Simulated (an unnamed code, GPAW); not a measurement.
# Polarising 1T-MgBr2 under alpha-Ga2Se3 ferroelectric layer, AB with a field along the normal

The dipole of the cell at several fields, atoms fixed. What does the strongest field give, and what length does the slope stand for?

Set-up. GPAW 26.7.0, plane waves (400 eV), PAW setups, PBE, 9×9 mesh, a dipole layer in the vacuum; geometry relaxed without an applied field with the unnamed code. The cell's area is 12.49 Å², and e/ε0 = 180.95 V Å.

The runs, one held back:

```tsv
field (V/Å)	dipole (e Å)
−0.2	−0.2568
−0.1	−0.1696
−0.05	−0.1259
0.05	−0.0387
0.1	0.0050
0.2	0.0923
0.3	?
```

**Question.** What is the dipole at 0.3 V/Å?

Worked answer. A line through the 6 points has the slope α = 0.873 e Å per V/Å and the intercept p₀ = −0.0823 e Å (r.m.s. residual 3.5e−05). At 0.3 V/Å it gives p = −0.0823 + 0.873 × 0.3 = 0.1795 e Å; the run gives 0.1796 e Å, so the response stays linear to 0.0 % of the induced part. Dividing by ε0 and the area: α/(ε0 A) = 0.873 × 180.95 / 12.49 = 12.65 Å, against 13.22 Å between the outer nuclei. For a gapped layer this length is t(1 − 1/ε), so it fixes ε only once a thickness t is chosen.

**Limits.** This is the electronic response alone; ions that move would add to it in polar layers. No run was spin-polarised, so magnetic states weren't tested.

Measured cost of this study's runs, whether or not they are used above (MgGa2Se3Br2, 8 atoms), on shared hosts:

| program | run | level | k-mesh | cutoff | hardware | runs | wall time |
| --- | --- | --- | --- | --- | --- | --- | --- |
| unnamed code | cell relaxation | PBE+D3(BJ) | 9×9×1 | 420 eV | 4 threads of Intel Xeon Platinum 8488C (Sapphire Rapids) | 1 | 1.9 min |

[Logs are printed without paths, hosts, clocks, repeated set-up lines and the standing remarks that a program may print on its own settings, such as how far it seeks lower states.]
